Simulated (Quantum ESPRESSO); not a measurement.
# Si, zinc blende or diamond type, strained in the (001) plane, stepped through biaxial strain in the plane, part 4 of 5

Aim: how the results for Si, zinc blende or diamond type, strained in the (001) plane change with biaxial strain in the plane.

Quantum ESPRESSO 7.5; plane-wave DFT, PBE, GBRV ultrasoft pseudopotentials.

So far. Step 2 (Variable-cell relaxation of the reference):  The last row is no step: it is a fresh SCF in the final cell with a new plane-wave basis, +0 meV from the row before. Step 3 (Variable-cell relaxation, -4 %):  The last row is no step: it is a fresh SCF in the final cell with a new plane-wave basis, -0 meV from the row before.

## (6) Variable-cell relaxation, -3 %

Contents of m1.relax.in:

```
&control
  prefix = 'm1.relax'
  outdir = './out'
  pseudo_dir = './pseudo'
  nstep = 40
  forc_conv_thr = 0.001
  calculation = 'vc-relax'
/
&system
  ibrav = 0
  nat = 4
  ntyp = 1
  ecutwfc = 50
  ecutrho = 250
  occupations = 'fixed'
/
&electrons
  conv_thr = 1e-10
  mixing_beta = 0.6
  electron_maxstep = 120
/
&ions
/
&cell
  cell_dofree = 'z'
  press_conv_thr = 0.3
/
ATOMIC_SPECIES
  Si  28.0850  si_pbe_v1.uspp.F.UPF
CELL_PARAMETERS angstrom
  3.75344698575000 0.00000000000000 0.00000000000000
  0.00000000000000 3.75344698575000 0.00000000000000
  0.00000000000000 0.00000000000000 5.45847407600000
ATOMIC_POSITIONS crystal
  Si  0.000000000000 0.000000000000 0.000000000000
  Si  0.500000000000 0.000000000000 0.250000010400
  Si  0.500000000000 0.500000000000 0.500000000000
  Si  0.000000000000 0.500000000000 0.749999989600
K_POINTS automatic
  6 6 6 0 0 0
```

Started as:

```bash
> OMP_NUM_THREADS=1 mpirun -n 4 pw.x -nk 4 -in m1.relax.in > m1.relax.out
```

Log:

```text
[banner, memory and clock lines left out]
Program PWSCF v.7.5 starts
[...]
Message from routine setup:
[...]
number of electrons       =        16.00
     number of Kohn-Sham states=            8
     kinetic-energy cutoff     =      50.0000  Ry
     charge density cutoff     =     250.0000  Ry
[...]
number of k points=    40
[...]
Dense  grid:    34655 G-vectors     FFT dimensions: (  36,  36,  54)
[...]
Starting wfcs are   16 randomized atomic wfcs
[...]
estimated scf accuracy    <       0.11926910 Ry
[...]
estimated scf accuracy    <       0.01141760 Ry
[...]
estimated scf accuracy    <       0.00020056 Ry
[...]
estimated scf accuracy    <       0.00000472 Ry
[...]
estimated scf accuracy    <       0.00000060 Ry
[...]
estimated scf accuracy    <       0.00000024 Ry
[...]
estimated scf accuracy    <       0.00000002 Ry
[...]
estimated scf accuracy    <          4.8E-10 Ry
[...]
estimated scf accuracy    <          1.1E-10 Ry
[...]
highest occupied level (ev):     6.6972
!    total energy              =     -38.37817972 Ry
     estimated scf accuracy    <          1.2E-11 Ry
[...]
one-electron contribution =      10.85537376 Ry
     hartree contribution      =       2.16186108 Ry
     xc contribution           =     -17.34078054 Ry
     ewald contribution        =     -34.05463403 Ry
     convergence has been achieved in  10 iterations
[...]
Total force =     0.000001     Total SCF correction =     0.000002
[...]
estimated scf accuracy    <       0.00000718 Ry
[...]
estimated scf accuracy    <       0.00000086 Ry
[...]
estimated scf accuracy    <       0.00000003 Ry
[...]
estimated scf accuracy    <          3.4E-10 Ry
[...]
highest occupied level (ev):     6.6413
!    total energy              =     -38.37902054 Ry
     estimated scf accuracy    <          1.6E-11 Ry
[...]
one-electron contribution =      10.75053217 Ry
     hartree contribution      =       2.17226404 Ry
     xc contribution           =     -17.32330915 Ry
     ewald contribution        =     -33.97850761 Ry
     convergence has been achieved in   5 iterations
[...]
Total force =     0.000000     Total SCF correction =     0.000001
[...]
estimated scf accuracy    <       0.00001652 Ry
[...]
estimated scf accuracy    <       0.00000182 Ry
[...]
estimated scf accuracy    <       0.00000008 Ry
[...]
estimated scf accuracy    <          1.1E-09 Ry
[...]
estimated scf accuracy    <          1.3E-10 Ry
[...]
estimated scf accuracy    <          1.4E-11 Ry
[...]
highest occupied level (ev):     6.5596
!    total energy              =     -38.37969640 Ry
     estimated scf accuracy    <          7.8E-13 Ry
[...]
one-electron contribution =      10.59694386 Ry
     hartree contribution      =       2.18713354 Ry
     xc contribution           =     -17.29725674 Ry
     ewald contribution        =     -33.86651706 Ry
     convergence has been achieved in   7 iterations
[...]
Total force =     0.000000     Total SCF correction =     0.000001
[...]
estimated scf accuracy    <       0.00000354 Ry
[...]
estimated scf accuracy    <       0.00000042 Ry
[...]
estimated scf accuracy    <       0.00000001 Ry
[...]
estimated scf accuracy    <          2.2E-10 Ry
[...]
estimated scf accuracy    <          1.0E-11 Ry
[...]
highest occupied level (ev):     6.5221
!    total energy              =     -38.37977500 Ry
     estimated scf accuracy    <          7.1E-13 Ry
[...]
one-electron contribution =      10.52599450 Ry
     hartree contribution      =       2.19385041 Ry
     xc contribution           =     -17.28503421 Ry
     ewald contribution        =     -33.81458570 Ry
     convergence has been achieved in   6 iterations
[...]
Total force =     0.000000     Total SCF correction =     0.000000
[...]
number of electrons       =        16.00
     number of Kohn-Sham states=            8
     kinetic-energy cutoff     =      50.0000  Ry
     charge density cutoff     =     250.0000  Ry
[...]
number of k points=    40
[...]
Dense  grid:    35369 G-vectors     FFT dimensions: (  36,  36,  54)
[...]
Starting wfcs are   16 randomized atomic wfcs
[...]
estimated scf accuracy    <       0.11710943 Ry
[...]
estimated scf accuracy    <       0.01094947 Ry
[...]
estimated scf accuracy    <       0.00017285 Ry
[...]
estimated scf accuracy    <       0.00000585 Ry
[...]
estimated scf accuracy    <       0.00000028 Ry
[...]
estimated scf accuracy    <          6.7E-09 Ry
[...]
estimated scf accuracy    <          1.1E-10 Ry
[...]
estimated scf accuracy    <          1.5E-10 Ry
[...]
estimated scf accuracy    <          8.0E-12 Ry
[...]
highest occupied level (ev):     6.5221
!    total energy              =     -38.37977886 Ry
     estimated scf accuracy    <          7.5E-14 Ry
[...]
one-electron contribution =      10.52599297 Ry
     hartree contribution      =       2.19385112 Ry
     xc contribution           =     -17.28503725 Ry
     ewald contribution        =     -33.81458570 Ry
     convergence has been achieved in  10 iterations
[...]
Total force =     0.000000     Total SCF correction =     0.000000
[...]
```

Run time: 47 s. Hardware: 4 MPI ranks of Intel Xeon at 2.70GHz, shared host; peak memory 0.4 GiB; 3.1 min of CPU time.

Relaxation path:

| step | energy less that of the first step (eV) | largest force (eV/Å) | volume (Å³) |
| --- | --- | --- | --- |
| 1 | 0.0000 | 0.0000 | 76.90 |
| 2 | -0.0114 | 0.0000 | 77.43 |
| 3 | -0.0206 | 0.0000 | 78.23 |
| 4 | -0.0217 | 0.0000 | 78.61 |
| 5 | -0.0218 | 0.0000 | 78.61 |

| conventional cell, symmetrised | before | after | change |
| --- | --- | --- | --- |
| a (Å) | 3.753 | 3.753 | +0.0 % |
| b (Å) | 3.753 | 3.753 | +0.0 % |
| c (Å) | 5.458 | 5.580 | +2.2 % |
| volume (Å³/atom) | 19.23 | 19.65 | +2.2 % |

Final coordinates:

```cif
data_structure
_symmetry_space_group_name_H-M 'P 1'
_symmetry_Int_Tables_number 1
_cell_length_a 3.7534
_cell_length_b 3.7534
_cell_length_c 5.5799
_cell_angle_alpha 90.000
_cell_angle_beta 90.000
_cell_angle_gamma 90.000
_cell_volume 78.61
loop_
_atom_site_label
_atom_site_type_symbol
_atom_site_fract_x
_atom_site_fract_y
_atom_site_fract_z
_atom_site_occupancy
Si1 Si 0.00000 0.00000 0.00000 1
Si2 Si 0.50000 0.00000 0.25000 1
Si3 Si 0.50000 0.50000 0.50000 1
Si4 Si 0.00000 0.50000 0.75000 1
```

 The last row is no step: it is a fresh SCF in the final cell with a new plane-wave basis, -0 meV from the row before.

Numbers from this step:

| Quantity | Value |
| --- | --- |
| free energy | -522.1835 eV |
| valence top, on the run's zero | 6.522 eV |

## (7) SCF with pw.x, -3 %

Contents of m1.scf.in:

```
&control
  prefix = 'm1.scf'
  outdir = './out'
  pseudo_dir = './pseudo'
  calculation = 'scf'
  tprnfor = .true.
/
&system
  ibrav = 0
  nat = 4
  ntyp = 1
  ecutwfc = 40
  ecutrho = 200
  occupations = 'fixed'
  nbnd = 12
/
&electrons
  conv_thr = 1e-09
  mixing_beta = 0.6
  electron_maxstep = 120
/
ATOMIC_SPECIES
  Si  28.0850  si_pbe_v1.uspp.F.UPF
CELL_PARAMETERS angstrom
  3.75344698600000 0.00000000000000 0.00000000000000
  0.00000000000000 3.75344698600000 0.00000000000000
  0.00000000000000 0.00000000000000 5.57991378700000
ATOMIC_POSITIONS crystal
  Si  0.000000000000 0.000000000000 0.000000000000
  Si  0.500000000000 0.000000000000 0.250000006200
  Si  0.500000000000 0.500000000000 0.500000000000
  Si  0.000000000000 0.500000000000 0.749999993800
K_POINTS automatic
  6 6 6 0 0 0
```

Started as:

```bash
> OMP_NUM_THREADS=1 mpirun -n 4 pw.x -nk 4 -in m1.scf.in > m1.scf.out
```

Log:

```text
[banner, memory and clock lines left out]
Program PWSCF v.7.5 starts
[...]
Message from routine setup:
[...]
number of electrons       =        16.00
     number of Kohn-Sham states=           12
     kinetic-energy cutoff     =      40.0000  Ry
     charge density cutoff     =     200.0000  Ry
[...]
number of k points=    40
[...]
Dense  grid:    25327 G-vectors     FFT dimensions: (  32,  32,  48)
[...]
Starting wfcs are   16 randomized atomic wfcs
[...]
estimated scf accuracy    <       0.11545027 Ry
[...]
estimated scf accuracy    <       0.01066220 Ry
[...]
estimated scf accuracy    <       0.00018228 Ry
[...]
estimated scf accuracy    <       0.00000212 Ry
[...]
estimated scf accuracy    <       0.00000013 Ry
[...]
estimated scf accuracy    <          5.7E-09 Ry
[...]
estimated scf accuracy    <          2.0E-09 Ry
[...]
highest occupied, lowest unoccupied level (ev):     6.5222    6.9438
!    total energy              =     -38.37975298 Ry
     estimated scf accuracy    <          1.5E-10 Ry
[...]
one-electron contribution =      10.52605297 Ry
     hartree contribution      =       2.19385065 Ry
     xc contribution           =     -17.28507089 Ry
     ewald contribution        =     -33.81458571 Ry
     convergence has been achieved in   8 iterations
[...]
Total force =     0.000000     Total SCF correction =     0.000002
[...]
```

Run time: 11 s. Hardware: 4 MPI ranks; peak memory 0.33 GiB.

Numbers from this step:

```
free energy                          : -522.1831 eV
conduction bottom, on the run's zero : 6.944 eV
gap by band count                    : 0.4217 eV
```

## (8) Complex bands with pwcond.x, -3 %

Contents of m1.cbs.in:

```
&inputcond
  outdir = './out'
  prefixl = 'm1.scf'
  band_file = 'm1.cbs'
  ikind = 0
  ewind = 4.0
  epsproj = 1e-05
  nz1 = 7
  energy0 = 3.5
  denergy = -0.1
/
3
  0.00000000 0.00000000 1.00000000
  0.50000000 0.00000000 1.00000000
  0.50000000 0.50000000 1.00000000
46
```

Started as:

```bash
> OMP_NUM_THREADS=1 mpirun -n 4 pwcond.x -in m1.cbs.in > m1.cbs.out
```

Log:

```text
[banner, memory and clock lines left out]
Program PWCOND v.7.5 starts
[citation notice left out]

[...]
./out/m1.scf.save/

     IMPORTANT: XC functional enforced from input :
     Exchange-correlation= PBE
                           (   1   4   3   4   0   0   0)
     Any further DFT definition will be discarded
     Please, verify this is what you really want

     Reading collected, re-writing distributed wavefunctions

===== INPUT FILE containing the left lead =====

     GEOMETRY:

     lattice parameter (alat)  =       7.0930  a.u.
[...]
-0.2294270   0.0000000   3.4000000
  -0.2294270   0.0000000   3.4000000
   0.4428941  -0.0000000   3.4000000
[... further energies and points left out ...]
---  E-Ef =   -0.9000000  k =    0.5000000   0.5000000
---  ie =         45  ik =          3
 Nchannels of the left tip =            0
 Right moving states:
   k1(2pi/a)   k2(2pi/a)   E-Ef (eV)
 Left moving states:
   k1(2pi/a)   k2(2pi/a)   E-Ef (eV)

---  E-Ef =   -1.0000000  k =    0.5000000   0.5000000
---  ie =         46  ik =          3
 Nchannels of the left tip =            0
 Right moving states:
   k1(2pi/a)   k2(2pi/a)   E-Ef (eV)
 Left moving states:
   k1(2pi/a)   k2(2pi/a)   E-Ef (eV)

[...]
```

It took 3.5 min on 4 MPI ranks; peak memory 0.28 GiB.

K across = (0, 0) in the cell's reciprocal vectors; values within 0.0025 1/Å of each other count once, columns are sorted by size at each energy, a dash where no further value was kept. Im kz of the slowest decaying states against energy, zero at the highest filled level of the SCF mesh:

| energy (eV) | decay 1 (Å⁻¹) | decay 2 (Å⁻¹) | decay 3 (Å⁻¹) |
| --- | --- | --- | --- |
| -1.00 | 0.658 | 1.58 | 1.73 |
| -0.80 | 0.619 | 1.56 | 1.71 |
| -0.70 | 0.599 | 1.55 | 1.71 |
| -0.50 | 0.555 | 1.53 | 1.69 |
| -0.40 | 0.533 | 1.52 | 1.68 |
| -0.20 | 0.087 | 0.483 | 1.51 |
| -0.10 | 0.107 | 0.456 | 1.50 |
| 0.00 | 0.005 | 0.123 | 0.428 |
| 0.10 | 0.079 | 0.136 | 0.397 |
| 0.20 | 0.108 | 0.147 | 0.364 |
| 0.40 | 0.144 | 0.165 | 0.285 |
| 0.60 | 0.165 | 0.173 | 0.178 |
| 0.70 | 0.061 | 0.172 | 0.184 |
| 0.90 | 0.181 | 0.192 | 1.40 |
| 1.00 | 0.183 | 0.195 | 1.39 |
| 1.20 | 0.184 | 0.2 | 1.37 |
| 1.30 | 0.182 | 0.201 | 1.36 |
| 1.50 | 0.175 | 0.202 | 1.34 |
| 1.60 | 0.17 | 0.202 | 1.33 |
| 1.80 | 0.154 | 0.2 | 1.31 |
| 1.90 | 0.144 | 0.198 | 1.30 |
| 2.10 | 0.116 | 0.192 | 1.28 |
| 2.30 | 0.069 | 0.184 | 1.26 |
| 2.40 | 0.178 | 1.25 | 1.44 |
| 2.60 | 0.059 | 0.166 | 1.23 |
| 2.70 | 0.125 | 0.158 | 1.22 |
| 2.90 | 0.138 | 0.193 | 1.19 |
| 3.00 | 0.126 | 0.216 | 1.18 |
| 3.20 | 0.092 | 0.252 | 1.16 |
| 3.30 | 0.067 | 0.266 | 1.15 |
| 3.50 | 0.289 | 1.12 | 1.33 |

## (9) Relaxing cell and ions, 3 %

Contents of m7.relax.in:

```
&control
  prefix = 'm7.relax'
  outdir = './out'
  pseudo_dir = './pseudo'
  nstep = 40
  forc_conv_thr = 0.001
  calculation = 'vc-relax'
/
&system
  ibrav = 0
  nat = 4
  ntyp = 1
  ecutwfc = 50
  ecutrho = 250
  occupations = 'fixed'
/
&electrons
  conv_thr = 1e-10
  mixing_beta = 0.6
  electron_maxstep = 120
/
&ions
/
&cell
  cell_dofree = 'z'
  press_conv_thr = 0.3
/
ATOMIC_SPECIES
  Si  28.0850  si_pbe_v1.uspp.F.UPF
CELL_PARAMETERS angstrom
  3.98561896425000 0.00000000000000 0.00000000000000
  0.00000000000000 3.98561896425000 0.00000000000000
  0.00000000000000 0.00000000000000 5.45847407600000
ATOMIC_POSITIONS crystal
  Si  0.000000000000 0.000000000000 0.000000000000
  Si  0.500000000000 0.000000000000 0.250000010400
  Si  0.500000000000 0.500000000000 0.500000000000
  Si  0.000000000000 0.500000000000 0.749999989600
K_POINTS automatic
  6 6 6 0 0 0
```

Started as:

```bash
> OMP_NUM_THREADS=1 mpirun -n 4 pw.x -nk 4 -in m7.relax.in > m7.relax.out
```

Log:

```text
[banner, memory and clock lines left out]
Program PWSCF v.7.5 starts
[...]
Message from routine setup:
[...]
number of electrons       =        16.00
     number of Kohn-Sham states=            8
     kinetic-energy cutoff     =      50.0000  Ry
     charge density cutoff     =     250.0000  Ry
[...]
number of k points=    40
[...]
Dense  grid:    39103 G-vectors     FFT dimensions: (  40,  40,  54)
[...]
Starting wfcs are   16 randomized atomic wfcs
[...]
estimated scf accuracy    <       0.09744668 Ry
[...]
estimated scf accuracy    <       0.01073877 Ry
[...]
estimated scf accuracy    <       0.00014549 Ry
[...]
estimated scf accuracy    <       0.00000063 Ry
[...]
estimated scf accuracy    <       0.00000023 Ry
[...]
estimated scf accuracy    <       0.00000018 Ry
[...]
estimated scf accuracy    <          6.1E-09 Ry
[...]
highest occupied level (ev):     5.5357
!    total energy              =     -38.37923503 Ry
     estimated scf accuracy    <          5.9E-11 Ry
[...]
one-electron contribution =       9.02695426 Ry
     hartree contribution      =       2.37158690 Ry
     xc contribution           =     -17.05758039 Ry
     ewald contribution        =     -32.72019579 Ry
     convergence has been achieved in   8 iterations
[...]
Total force =     0.000000     Total SCF correction =     0.000009
[...]
estimated scf accuracy    <       0.00000292 Ry
[...]
estimated scf accuracy    <       0.00000037 Ry
[...]
estimated scf accuracy    <       0.00000001 Ry
[...]
estimated scf accuracy    <          2.2E-10 Ry
[...]
highest occupied level (ev):     5.6039
!    total energy              =     -38.37972078 Ry
     estimated scf accuracy    <          7.1E-12 Ry
[...]
one-electron contribution =       9.10134040 Ry
     hartree contribution      =       2.36151825 Ry
     xc contribution           =     -17.06799991 Ry
     ewald contribution        =     -32.77457952 Ry
     convergence has been achieved in   5 iterations
[...]
Total force =     0.000000     Total SCF correction =     0.000001
[...]
estimated scf accuracy    <       0.00000355 Ry
[...]
estimated scf accuracy    <       0.00000045 Ry
[...]
estimated scf accuracy    <       0.00000001 Ry
[...]
estimated scf accuracy    <          2.7E-10 Ry
[...]
estimated scf accuracy    <          6.6E-12 Ry
[...]
highest occupied level (ev):     5.6795
!    total energy              =     -38.38012142 Ry
     estimated scf accuracy    <          1.7E-13 Ry
[...]
one-electron contribution =       9.18425455 Ry
     hartree contribution      =       2.35020610 Ry
     xc contribution           =     -17.07949930 Ry
     ewald contribution        =     -32.83508278 Ry
     convergence has been achieved in   6 iterations
[...]
Total force =     0.000000     Total SCF correction =     0.000000
[...]
estimated scf accuracy    <       0.00000801 Ry
[...]
estimated scf accuracy    <       0.00000102 Ry
[...]
estimated scf accuracy    <       0.00000003 Ry
[...]
estimated scf accuracy    <          5.7E-10 Ry
[...]
estimated scf accuracy    <          1.5E-11 Ry
[...]
highest occupied level (ev):     5.7941
!    total energy              =     -38.38045717 Ry
     estimated scf accuracy    <          4.3E-13 Ry
[...]
one-electron contribution =       9.31080490 Ry
     hartree contribution      =       2.33275165 Ry
     xc contribution           =     -17.09681462 Ry
     ewald contribution        =     -32.92719910 Ry
     convergence has been achieved in   6 iterations
[...]
Total force =     0.000000     Total SCF correction =     0.000000
[...]
estimated scf accuracy    <       0.00000240 Ry
[...]
estimated scf accuracy    <       0.00000031 Ry
[...]
estimated scf accuracy    <          9.6E-09 Ry
[...]
estimated scf accuracy    <          1.6E-10 Ry
[...]
estimated scf accuracy    <          8.6E-12 Ry
[...]
highest occupied level (ev):     5.8576
!    total energy              =     -38.38050491 Ry
     estimated scf accuracy    <          8.6E-14 Ry
[...]
one-electron contribution =       9.38136448 Ry
     hartree contribution      =       2.32292415 Ry
     xc contribution           =     -17.10634841 Ry
     ewald contribution        =     -32.97844512 Ry
     convergence has been achieved in   6 iterations
[...]
Total force =     0.000000     Total SCF correction =     0.000000
[...]
number of electrons       =        16.00
     number of Kohn-Sham states=            8
     kinetic-energy cutoff     =      50.0000  Ry
     charge density cutoff     =     250.0000  Ry
[...]
number of k points=    40
[...]
Dense  grid:    38119 G-vectors     FFT dimensions: (  40,  40,  54)
[...]
Starting wfcs are   16 randomized atomic wfcs
[...]
estimated scf accuracy    <       0.10342166 Ry
[...]
estimated scf accuracy    <       0.01045436 Ry
[...]
estimated scf accuracy    <       0.00014642 Ry
[...]
estimated scf accuracy    <       0.00000312 Ry
[...]
estimated scf accuracy    <       0.00000017 Ry
[...]
estimated scf accuracy    <       0.00000003 Ry
[...]
estimated scf accuracy    <          1.8E-10 Ry
[...]
estimated scf accuracy    <          5.8E-11 Ry
[...]
estimated scf accuracy    <          7.9E-12 Ry
[...]
estimated scf accuracy    <          1.6E-12 Ry
[...]
highest occupied level (ev):     5.8576
!    total energy              =     -38.38049922 Ry
     estimated scf accuracy    <          1.0E-13 Ry
[...]
one-electron contribution =       9.38136804 Ry
     hartree contribution      =       2.32292108 Ry
     xc contribution           =     -17.10634322 Ry
     ewald contribution        =     -32.97844513 Ry
     convergence has been achieved in  11 iterations
[...]
Total force =     0.000000     Total SCF correction =     0.000000
[...]
```

The job ended after 51 s (4 MPI ranks; peak memory 0.42 GiB).

Relaxation path:

| step | energy less that of the first step (eV) | largest force (eV/Å) | volume (Å³) |
| --- | --- | --- | --- |
| 1 | 0.0000 | 0.0000 | 86.71 |
| 2 | -0.0066 | 0.0000 | 86.29 |
| 3 | -0.0121 | 0.0000 | 85.83 |
| 4 | -0.0166 | 0.0000 | 85.14 |
| 5 | -0.0173 | 0.0000 | 84.76 |
| 6 | -0.0172 | 0.0000 | 84.76 |

| conventional cell, symmetrised | before | after | change |
| --- | --- | --- | --- |
| a (Å) | 3.986 | 3.986 | -0.0 % |
| b (Å) | 3.986 | 3.986 | -0.0 % |
| c (Å) | 5.458 | 5.336 | -2.2 % |
| volume (Å³/atom) | 21.68 | 21.19 | -2.2 % |

 The last row is no step: it is a fresh SCF in the final cell with a new plane-wave basis, +0 meV from the row before.

This step gave:

```
free energy                    : -522.1933 eV
valence top, on the run's zero : 5.858 eV
```

[end of part 4 of 5]

[Logs are printed without paths, hosts, clocks, repeated set-up lines and the standing remarks that a program may print on its own settings, such as how far it seeks lower states.]

[Hosts, paths, dates, database ids (printed as entryN), source tags and the programs' standing remarks are cut or masked in the printed files.]

[Maps of the electrostatic potential energy from the unnamed code leave out the sawtooth potential of an applied field or a dipole correction, so their vacuum need not be flat; planar profiles and work functions include it.]
